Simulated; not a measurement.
# The perfect Ni wire of staggered 3-rings, part 2 of 3

What gap, if any, does the Ni wire of staggered 3-rings have, and how does it change with the functional and under strain?

DFT PBE, plane waves, PAW; relaxation of a wire's period (the session's first sound run).

So far, absolute moment (μB): step 2 (relaxing the period) 5.95.

### 3. The perfect wire

This step: DFT PBE, plane waves, PAW; channels and complex bands of a perfect wire.

At the relaxed period the Bloch states of the perfect wire are found at each energy: those that move forward count the open channels, and those that decay describe how a disturbance dies away inside the wire itself. An energy step of 0.035 eV is under the 0.039 eV that the program asks for its thermal average at 300 K.

input.yaml

```yaml
crystal:
  lattice:
    - [9.617, 0.0, 0.0]
    - [0.0, 9.239, 0.0]
    - [0.0, 0.0, 3.98455314]
  atoms:
    - { symbol: Ni, position: [0.430112628, 0.625659183, 0.0], spin: 0.88 }
    - { symbol: Ni, position: [0.430112628, 0.374366312, 0.0], spin: 0.88 }
    - { symbol: Ni, position: [0.639574719, 0.500012748, 0.0], spin: 0.87 }
    - { symbol: Ni, position: [0.360382295, 0.500012748, 0.5], spin: 0.87 }
    - { symbol: Ni, position: [0.569844386, 0.625659183, 0.5], spin: 0.88 }
    - { symbol: Ni, position: [0.569844386, 0.374366312, 0.5], spin: 0.88 }
magnetization:
  spin_polarized: true
kpoints:
  mp_grid: { grid: [1, 1, 21] }
  band_path: { path: ["Γ", Z], npoints: 50 }
scf:
  occupations: { method: fermi_dirac, width: 0.05 }
hamiltonian:
  xc: pbe
output:
  transmission:
    e_range: [-2, 2]
    de: 0.035
    kmesh: [1, 1]
    reduced_basis: true
    leads: [[0, 0]]
  dos: { e_range: [-5, 4] }
  write_potential: true
  write_density: true
  volumetric_format: npy
  elf: true
```

Run with:

```console
$ dft run input.yaml --threads 8 --pin off --max-ram 16384MiB --backend cpu --events-out ev --progress --plain --runs-dir out
```

Numbers of over 12 decimals in the logs are rounded to 6 here.

The log of the run:

```text
[...]
Crystal: 6 atoms, lattice volume = 354.033 Å³
Basis set: ecut = 420 eV, 6939 PW (Γ)
Bands: 68, of which v1, the nominal top of the filled ones, is band 54 counted from 1 (53 counted from 0)
Symmetry: 8 space group operations
[...]
k-points: 11 of 21
[...]
Starting moments: Σ|m| = 5.26 μB on 6 of 6 sites
[...]
SCF iter   1: F=—  HF=-35022.268814 eV  |F-HF|=—  |Δ(HF+E_count)|=         —  Δρ=2.86e-2 (↑2.86e-2 ↓2.21e-2)  dr2=1.25e1  dr2_m=9.37e-1  M=6.191 μB ∫|m|=6.308 μB  β_m=0.30  ethr=3.10e-3  ⟨swp⟩=8.1  Hψ=7108  notcnv=0  defer=4
[...]
SCF iter  12: F=-35029.619585 eV  HF=-35029.619585 eV  |F-HF|=1.24e-8  |Δ(HF+E_count)|=   4.75e-9  Δρ=2.99e-6 (↑8.30e-7 ↓2.99e-6)  dr2=2.87e-8  dr2_m=7.61e-9  M=5.616 μB ∫|m|=5.951 μB  ethr=9.26e-11  ⟨swp⟩=12.1  Hψ=5925  notcnv=0
SCF 1 converged in 12 iterations: F = -35029.619585 eV  dr2 = 2.87e-8
[...]
transmission: 10 of 60 steps passed
transmission: 15 of 60 steps passed
[...]
transmission: 60 of 60 steps passed
WARN: The output density's exchange-correlation potential varies sharply where the density is thin. Do not read a vacuum level from v_tot or v_xc, or from such a field of the output density. On a cell that repeats whose density bears no net charge and no dipole along the vacuum's axis use v_es (v_loc + v_h of the components); under efield.dipole_correction with no amplitude use v_es + v_field, which holds any externa [...]
NSCF: frozen V_eff on 51 k-points
SCF converged after 12 iterations
Magnetization: 5.6156 μB (56.8078 up, 51.1922 down)
Absolute magnetization: 5.9538 μB (∫|ρ↑−ρ↓|, with the PAW one-centre terms)
[...]
Per-site moments (μB) at R_I (Å): [(0.879393, 0.957699), (0.879393, 0.957699), (0.875953, 0.959039), (0.875953, 0.959039), (0.879393, 0.957699), (0.879393, 0.957699)]
Free energy (F): -35029.619585 eV
[...]
Internal energy: -35029.546965 eV  (E = F + TS)
E sigma→0 (E₀):  -35029.583275 eV
Entropy (-TS):   -0.072620 eV (-12.103 meV/atom)
Fermi energy:    -0.064722 eV
[...]
--- Band table (eV; the first three rows and the last of 22) ---
  k-point 0 ↑: bands = [... 50 lower, -1.1427, -1.0850, -1.0819, -1.0216, -0.9212, -0.9204, -0.3840, 1.4224, ... 10 higher]
  k-point 1 ↑: bands = [... 50 lower, -1.1873, -1.0539, -1.0513, -1.0237, -0.9034, -0.9028, -0.4011, 1.4426, ... 10 higher]
  k-point 2 ↑: bands = [... 50 lower, -1.1705, -1.0299, -1.0259, -1.0231, -0.8496, -0.8494, -0.4514, 1.5036, ... 10 higher]
  k-point 10 ↓: bands = [... 50 lower, 0.0466, 0.0736, 0.1750, 0.1822, 0.2561, 0.2640, 1.1997, 1.2135, ... 10 higher]
--- Transmission ---
  basis      : 783 plane waves across, 5 finite elements along
  points     : 1, standing for a mesh of 1 x 1
  filling    : by the input's occupations and mesh, since the crystals that have channels conduct as metals do. If one of these is a semiconductor, that mesh has misplaced its level
  energies   : 115 from -2.000000 to 1.990000 eV about the Fermi level, 0.035000 eV apart; the leads are filled to 0.000000 eV, and channels, transmission and decay are at -0.005000 eV
  crystal 0  : Ni6, at the sites [0, 0], period 3.9846 Å: whole cells are its period
    offset         : up to 0.0000 Å between an atom of the period and one for which it stands
    filled         : 12.1 meV under the level at which it is neutral
    channels       : 3.000000e0 up, 6.000000e0 down
    conductance    : 3.7189e14 S/m² at 300 K; may be off by some 0.2 % by where its bands' edges are placed, 4.9 % from the distance to neutral
```

The job ended after 3 min (8 threads of Intel Xeon 6975P-C (Granite Rapids), shared host; peak memory 2.8 GiB).

Numbers from this step:

```
energy at zero smearing                                   : -35029.5833 eV
total moment                                              : 5.616 μB
absolute moment                                           : 5.954 μB
channels at the energy nearest the Fermi level, spin up   : 3
channels at the energy nearest the Fermi level, spin down : 6
conductance of the lead as this run defines it            : 4.265 G₀
band gap                                                  : 0 eV
```

Open channels of the lead against energy, zero at the Fermi level:

```tsv
energy (eV)	spin up	spin down
-2.000	4	4
-1.895	4	6
-1.790	8	9
-1.685	4	4
-1.615	3	4
-1.510	3	2
-1.405	4	2
-1.300	6	2
-1.195	8	4
-1.090	11	6
-0.985	5	4
-0.915	4	4
-0.810	8	3
-0.705	4	5
-0.600	4	4
-0.495	4	4
-0.390	4	7
-0.285	3	6
-0.215	3	5
-0.110	3	3
-0.005	3	6
0.100	3	9
0.205	3	9
0.310	3	9
0.415	3	4
0.485	3	4
0.590	3	4
0.695	3	4
0.800	3	3
0.905	3	3
1.010	3	3
1.115	3	3
1.185	3	3
1.290	3	3
1.395	3	3
1.500	4	3
1.605	5	3
1.710	5	3
1.815	6	4
1.885	6	4
```

Spin up; the slowest values at each energy, most degenerate partners merged, listed up to 1.5 1/Å. Im kz of the slowest decaying states against energy, zero at the Fermi level:

```tsv
energy (eV)	decay 1 (Å⁻¹)	decay 2 (Å⁻¹)	decay 3 (Å⁻¹)	decay 4 (Å⁻¹)
-2.000	0.158	0.159	0.230	0.383
-1.790	0.171	0.173	0.267	0.767
-1.615	0.0611	0.114	0.114	0.123
-1.405	0.0740	0.0746	0.076	0.0774
-1.195	0.0379	0.135	0.239	0.810
-0.985	0.0117	0.136	0.241	0.249
-0.810	0.255	0.581	0.583	0.599
-0.600	0.338	0.343	0.380	0.752
-0.390	0.453	0.478	0.481	0.859
-0.215	0.182	0.498	0.570	0.570
-0.005	0.307	0.540	0.665	0.669
0.205	0.385	0.573	0.759	0.769
0.415	0.444	0.601	0.705	0.868
0.590	0.482	0.604	0.629	0.722
0.800	0.496	0.512	0.521	0.594
1.010	0.386	0.409	0.493	0.552
1.185	0.298	0.325	0.415	0.573
1.395	0.161	0.2	0.315	0.594
1.605	0.184	0.611	0.902	0.965
1.815	0.623	0.920	0.929	0.978
```

Spin down; the slowest values at each energy, most degenerate partners merged, listed up to 1.5 1/Å. Im kz of the slowest decaying states against energy, zero at the Fermi level:

```tsv
energy (eV)	decay 1 (Å⁻¹)	decay 2 (Å⁻¹)	decay 3 (Å⁻¹)	decay 4 (Å⁻¹)
-2.000	0.0628	0.257	0.292	0.293
-1.790	0.0607	0.646	0.647	1.07
-1.615	0.165	0.209	0.216	0.534
-1.405	0.157	0.161	0.250	0.346
-1.195	0.00107	0.216	0.217	0.282
-0.985	0.201	0.206	0.276	0.276
-0.810	0.0328	0.0702	0.0956	0.281
-0.600	0.139	0.142	0.226	0.227
-0.390	0.0337	0.172	0.185	0.187
-0.215	0.137	0.164	0.167	0.257
-0.005	0.0699	0.164	0.319	0.621
0.205	0.403	0.72	0.726	0.764
0.415	0.0607	0.0844	0.419	0.459
0.590	0.278	0.286	0.494	0.729
0.800	0.147	0.407	0.416	0.527
1.010	0.281	0.503	0.519	0.556
1.185	0.348	0.561	0.576	0.607
1.395	0.361	0.407	0.540	0.682
1.605	0.231	0.360	0.453	0.559
1.815	0.171	0.366	0.489	0.828
```

Spin density in the ca plane at fractional y = 0.374, with atoms of Ni within 0.2 Å of it.

Ten even steps from '0' (0.0 e/Å³) to '9' (2.5 e/Å³), each cell a mean:
```
00000000000000
00000000000000
00000000000000
00000000000000
00000000000000
00000000000000
00000000000000
00000000000000
00000001000000
00000146300000
00000158400000
00000001000000
42000000000002
94100000000016
31000000000002
00000000000000
00000000000000
00000000000000
00000000000000
00000000000000
00000000000000
00000000000000
00000000000000
00000000000000
```
Columns run along c (4.0 Å), rows up along a (9.6 Å). Atoms in or near the plane, at fractional coordinates: Ni at (0.00, 0.43), Ni at (0.50, 0.57).

ELF in the ca plane at fractional y = 0.374, with atoms of Ni within 0.2 Å of it. It is the smooth field of the valence electrons, not physical close to the nuclei.

Ten even steps from '_' (0.00) to '@' (0.64), each cell a mean:
```
____________________________
____________________________
____________________________
____......________........__
......::::..........::::....
..::::----::::::::------::::
::::--====--::::::--==----::
::----==--::::::::--====--::
----====----====------====--
======----==##%%**==::--====
--====----==##@@##==::--====
------------==++==----------
##++--------------------==**
@@##==::--==========----++%%
**++--::====------==--::==++
--::::--==--------====--::::
::::--====--::::::--====--::
::::------::::::::--------::
::::::::::::......::::::::::
............................
____________________________
____________________________
____________________________
____________________________
```
Columns run along c (4.0 Å), rows up along a (9.6 Å). Atoms in or near the plane, at fractional coordinates: Ni at (0.00, 0.43), Ni at (0.50, 0.57).

Valence density in the ca plane at fractional y = 0.374, with atoms of Ni within 0.2 Å of it. It is the smooth field of the valence electrons, not physical close to the nuclei.

Values in e/Å³, 24 rows by 14 columns, each cell a mean:
```
 0  0  0  0  0  0  0  0  0  0  0  0  0  0
 0  0  0  0  0  0  0  0  0  0  0  0  0  0
 0  0  0  0  0  0  0  0  0  0  0  0  0  0
 0  0  0  0  0  0  0  0  0  0  0  0  0  0
 0  0  0  0  0  0  0  0  0  0  0  0  0  0
 0  0  0  0  0  0  0  0  0  0  0  0  0  0
 0  0  0  0  0  0  0  0  0  0  0  0  0  0
 0  0  0  0  0  0  0  0  0  0  0  0  0  0
 0  0  0  0  0  1  3  4  2  1  0  0  0  0
 0  0  0  0  1  5 19 31 15  3  1  0  0  0
 0  0  0  0  1  6 23 36 18  3  1  0  0  0
 2  1  1  0  1  2  4  6  4  1  0  0  1  1
18  9  2  1  0  0  1  1  0  0  0  1  4 12
43 21  4  1  0  0  0  0  0  0  0  1  7 27
14  7  2  0  0  0  0  0  0  0  0  1  3  9
 1  1  0  0  0  0  0  0  0  0  0  0  0  1
 0  0  0  0  0  0  0  0  0  0  0  0  0  0
 0  0  0  0  0  0  0  0  0  0  0  0  0  0
 0  0  0  0  0  0  0  0  0  0  0  0  0  0
 0  0  0  0  0  0  0  0  0  0  0  0  0  0
 0  0  0  0  0  0  0  0  0  0  0  0  0  0
 0  0  0  0  0  0  0  0  0  0  0  0  0  0
 0  0  0  0  0  0  0  0  0  0  0  0  0  0
 0  0  0  0  0  0  0  0  0  0  0  0  0  0
```
Columns run along c (4.0 Å), rows up along a (9.6 Å). Atoms in or near the plane, at fractional coordinates: Ni at (0.00, 0.43), Ni at (0.50, 0.57).

By hand: the program gives 3.7189 × 10^14 S/m² over the cell's cross-section of 88.85 Å² = 8.885 × 10^-19 m², so one cell conducts 3.304 × 10^-4 S. Divided by G0 = 2e²/h = 7.748 × 10^-5 S this is 4.26 G0, a resistance of 3.03 kΩ.

At the computed energy nearest the Fermi level there are 3 spin-up and 6 spin-down channels, and the thermal average gives 4.26 G₀.

### 4. Levels at the same atoms, level LDA, cutoff 420 eV

This step: DFT LDA, plane waves, PAW; bands of a perfect wire at the PBE geometry.

The atoms stay at the PBE geometry and the functional changes. At fixed atoms LDA and the gradient-corrected functionals usually give like bands; this run checks that. Against the first PBE run of this kind, the mesh along the wire has 16 points against 21.

input.yaml, the sections that differ from step 3:

```yaml
kpoints:
  mp_grid: { grid: [1, 1, 16] }
  band_path: { path: ["Γ", Z], npoints: 50 }
hamiltonian:
  xc: lda
# crystal, magnetization, scf: as in step 3
# output: removed
```

The log of the run:

```text
[...]
Crystal: 6 atoms, lattice volume = 354.033 Å³
Basis set: ecut = 420 eV, 6939 PW (Γ)
Bands: 68, of which v1, the nominal top of the filled ones, is band 54 counted from 1 (53 counted from 0)
Symmetry: 8 space group operations
[...]
k-points: 9 of 16
[...]
Starting moments: Σ|m| = 5.26 μB on 6 of 6 sites
[...]
SCF iter   1: F=—  HF=-34622.046804 eV  |F-HF|=—  |Δ(HF+E_count)|=         —  Δρ=2.47e-2 (↑2.47e-2 ↓2.34e-2)  dr2=1.21e1  dr2_m=9.82e-1  M=6.274 μB ∫|m|=6.368 μB  β_m=0.30  ethr=3.10e-3  ⟨swp⟩=7.8  Hψ=5792  notcnv=0  defer=6
[...]
SCF iter  11: F=-34629.143881 eV  HF=-34629.143881 eV  |F-HF|=1.84e-8  |Δ(HF+E_count)|=   1.32e-7  Δρ=2.93e-6 (↑2.93e-6 ↓2.18e-6)  dr2=4.74e-8  dr2_m=3.86e-9  M=5.320 μB ∫|m|=5.566 μB  ethr=9.26e-11  ⟨swp⟩=12.7  Hψ=5579  notcnv=0
SCF 1 converged in 11 iterations: F = -34629.143881 eV  dr2 = 4.74e-8
[...]
SCF converged after 11 iterations
Magnetization: 5.3199 μB (56.6599 up, 51.3401 down)
Absolute magnetization: 5.5687 μB (∫|ρ↑−ρ↓|, with the PAW one-centre terms)
[...]
Per-site moments (μB) at R_I (Å): [(0.841843, 0.957699), (0.841843, 0.957699), (0.839561, 0.959039), (0.839561, 0.959039), (0.841843, 0.957699), (0.841843, 0.957699)]
Free energy (F): -34629.143881 eV
[...]
Internal energy: -34629.043063 eV  (E = F + TS)
E sigma→0 (E₀):  -34629.093472 eV
Entropy (-TS):   -0.100818 eV (-16.803 meV/atom)
Fermi energy:    -0.500067 eV
[...]
--- Band table (eV; the first three rows and the last of 18) ---
  k-point 0 ↑: bands = [... 50 lower, -1.4908, -1.4487, -1.4474, -1.2707, -1.1992, -1.1941, -0.7064, 1.1660, ... 10 higher]
  k-point 1 ↑: bands = [... 50 lower, -1.4719, -1.4086, -1.4076, -1.2744, -1.1694, -1.1642, -0.7360, 1.1996, ... 10 higher]
  k-point 2 ↑: bands = [... 50 lower, -1.3873, -1.3798, -1.3786, -1.2852, -1.0868, -1.0816, -0.8217, 1.3012, ... 10 higher]
  k-point 8 ↓: bands = [... 50 lower, -0.4390, -0.4390, -0.2649, -0.2649, -0.2607, -0.2607, 0.9912, 0.9912, ... 10 higher]
```

The job ended after 14 s (8 threads; peak memory 1.8 GiB; 1.7 min of CPU time).

This step gave:

| Quantity | Value |
| --- | --- |
| energy at zero smearing | -34629.0935 eV |
| total moment | 5.320 μB |
| absolute moment | 5.569 μB |

Site moment by atom:

```tsv
atom	site moment (μB)
Ni1	0.842
Ni2	0.842
Ni3	0.840
Ni4	0.840
Ni5	0.842
Ni6	0.842
```

Bands cross the Fermi level, as under PBE at the relaxed period, with an absolute moment of 5.57 μB a cell.

### 5. Another level of theory, level PBEsol, cutoff 420 eV

This step: DFT PBEsol, plane waves, PAW; bands of a perfect wire at the PBE geometry.

The atoms stay at the PBE geometry and the functional changes. At fixed atoms LDA and the gradient-corrected functionals usually give like bands; this run checks that. Against the first PBE run of this kind, the mesh along the wire has 16 points against 21.

Changes to input.yaml since step 4:

```diff
@@ -20,2 +20,2 @@
 hamiltonian:
-  xc: lda
+  xc: pbesol
```

The log of the run:

```text
[...]
Crystal: 6 atoms, lattice volume = 354.033 Å³
Basis set: ecut = 420 eV, 6939 PW (Γ)
Bands: 68, of which v1, the nominal top of the filled ones, is band 54 counted from 1 (53 counted from 0)
Symmetry: 8 space group operations
[...]
k-points: 9 of 16
[...]
Starting moments: Σ|m| = 5.26 μB on 6 of 6 sites
[...]
k-point 0 ↑: bands = [... 50 lower, -1.2164, -1.1650, -1.1628, -1.0686, -0.9935, -0.9926, -0.4532, 1.3746, ... 10 higher]
  k-point 1 ↑: bands = [... 50 lower, -1.2678, -1.1229, -1.1210, -1.0722, -0.9625, -0.9612, -0.4827, 1.4084, ... 10 higher]
  k-point 2 ↑: bands = [... 50 lower, -1.1829, -1.0961, -1.0940, -1.0830, -0.8746, -0.8729, -0.5682, 1.5104, ... 10 higher]
  k-point 8 ↓: bands = [... 50 lower, -0.0770, -0.0770, 0.0929, 0.0929, 0.0989, 0.0989, 1.2719, 1.2719, ... 10 higher]
[key lines of the parts left out:]
SCF converged after 14 iterations
Magnetization: 5.4705 μB (56.7352 up, 51.2648 down)
Free energy (F): -34819.657436 eV
Fermi energy:    -0.171385 eV
```

It took 13 s on 8 threads; peak memory 1.8 GiB; 96 s of CPU time.

Bands cross the Fermi level, as under PBE at the relaxed period, with an absolute moment of 5.80 μB a cell.

For the absolute moment, step 4 gave 5.57 μB; this run, with PBEsol PBE, gives 5.80 μB (+4 %).

### 6. Levels at the same atoms, level r2SCAN, cutoff 500 eV

This step: DFT r2SCAN, plane waves, PAW; bands of a perfect wire at the PBE geometry.

The atoms stay at the PBE geometry and the functional changes. r2SCAN also reads the kinetic-energy density; it often gives larger moments and wider gaps than PBE, at a higher cost. Against the first PBE run of this kind, the cutoff is 500 eV against 420 and the mesh along the wire has 16 points against 21.

Changes to input.yaml since step 5:

```diff
@@ -20,2 +20,2 @@
 hamiltonian:
-  xc: pbesol
+  xc: r2scan
```

The log of the run:

```text
[...]
Crystal: 6 atoms, lattice volume = 354.033 Å³
Basis set: ecut = 500 eV, 9033 PW (Γ), exchange–correlation on 288×288×120 points (64 copies of the dense FFT grid, shifted against one another)
Bands: 68, of which v1, the nominal top of the filled ones, is band 54 counted from 1 (53 counted from 0)
Symmetry: 8 space group operations
[...]
k-points: 9 of 16
[...]
k-point 0 ↑: bands = [... 50 lower, -1.4946, -1.4768, -1.3999, -1.3878, -1.2177, -1.1816, -0.6802, 1.4020, ... 10 higher]
  k-point 1 ↑: bands = [... 50 lower, -1.5382, -1.5175, -1.3616, -1.3479, -1.1871, -1.1520, -0.7099, 1.4385, ... 10 higher]
  k-point 2 ↑: bands = [... 50 lower, -1.5134, -1.4792, -1.3270, -1.3158, -1.0945, -1.0630, -0.7960, 1.5483, ... 10 higher]
  k-point 8 ↓: bands = [... 50 lower, 0.4901, 0.4901, 0.5510, 0.5510, 0.6024, 0.6024, 1.4800, 1.4800, ... 10 higher]
[key lines of the parts left out:]
SCF converged after 23 iterations
Magnetization: 6.1721 μB (57.0861 up, 50.9139 down)
Free energy (F): -35062.374732 eV
Fermi energy:    0.178593 eV
```

Elapsed: 37 s, on 8 threads; peak memory 2.7 GiB.

Bands cross the Fermi level, as under PBE at the relaxed period, with an absolute moment of 6.83 μB a cell.

For the absolute moment, step 4 gave 5.57 μB; this run, with r2SCAN PBE and cutoff 500 eV, gives 6.83 μB (+23 %).

### 7. Levels at the same atoms, level PBE, no spin, cutoff 420 eV

This step: DFT PBE, plane waves, PAW; bands of a perfect wire at the PBE geometry.

The same atoms without spin show what the magnetic order does to the bands. Against the first PBE run of this kind, the mesh along the wire has 16 points against 21.

input.yaml, the sections that differ from step 6:

```yaml
crystal:
  lattice:
    - [9.617, 0.0, 0.0]
    - [0.0, 9.239, 0.0]
    - [0.0, 0.0, 3.98455314]
  atoms:
    - { symbol: Ni, position: [0.430112628, 0.625659183, 0.0] }
    - { symbol: Ni, position: [0.430112628, 0.374366312, 0.0] }
    - { symbol: Ni, position: [0.639574719, 0.500012748, 0.0] }
    - { symbol: Ni, position: [0.360382295, 0.500012748, 0.5] }
    - { symbol: Ni, position: [0.569844386, 0.625659183, 0.5] }
    - { symbol: Ni, position: [0.569844386, 0.374366312, 0.5] }
hamiltonian:
  xc: pbe
# kpoints, scf: as in step 6
# magnetization: removed
```

The log of the run:

```text
[...]
Crystal: 6 atoms, lattice volume = 354.033 Å³
Basis set: ecut = 420 eV, 6939 PW (Γ)
Bands: 65, of which v1, the nominal top of the filled ones, is band 54 counted from 1 (53 counted from 0)
Symmetry: 8 space group operations
[...]
k-points: 9 of 16
[...]
--- Band table (eV; the first three rows and the last of 9) ---
  k-point 0: bands = [... 50 lower, -0.6454, -0.5130, -0.5128, -0.4095, -0.3996, -0.2087, 0.1858, 1.6045, ... 7 higher]
  k-point 1: bands = [... 50 lower, -0.6158, -0.4780, -0.4778, -0.3839, -0.3741, -0.2126, 0.1558, 1.6390, ... 7 higher]
  k-point 2: bands = [... 50 lower, -0.5882, -0.3956, -0.3955, -0.3102, -0.3007, -0.2244, 0.0693, 1.7435, ... 7 higher]
  k-point 8: bands = [... 50 lower, -0.4120, -0.4120, -0.2762, -0.2762, -0.2741, -0.2741, 1.1894, 1.1894, ... 7 higher]
[key lines of the parts left out:]
SCF converged after 12 iterations
Free energy (F): -35028.946521 eV
Fermi energy:    -0.246767 eV
```

Elapsed: 6.5 s, on 8 threads; peak memory 1.4 GiB; 46 s of CPU time.

Bands cross the Fermi level, as under PBE at the relaxed period.

[end of part 2 of 3]

[Logs are printed without paths, hosts, clocks, repeated set-up lines and the standing remarks that a program may print on its own settings, such as how far it seeks lower states.]

[Hosts, paths, dates, database ids (printed as entryN), source tags and the programs' standing remarks are cut or masked in the printed files.]
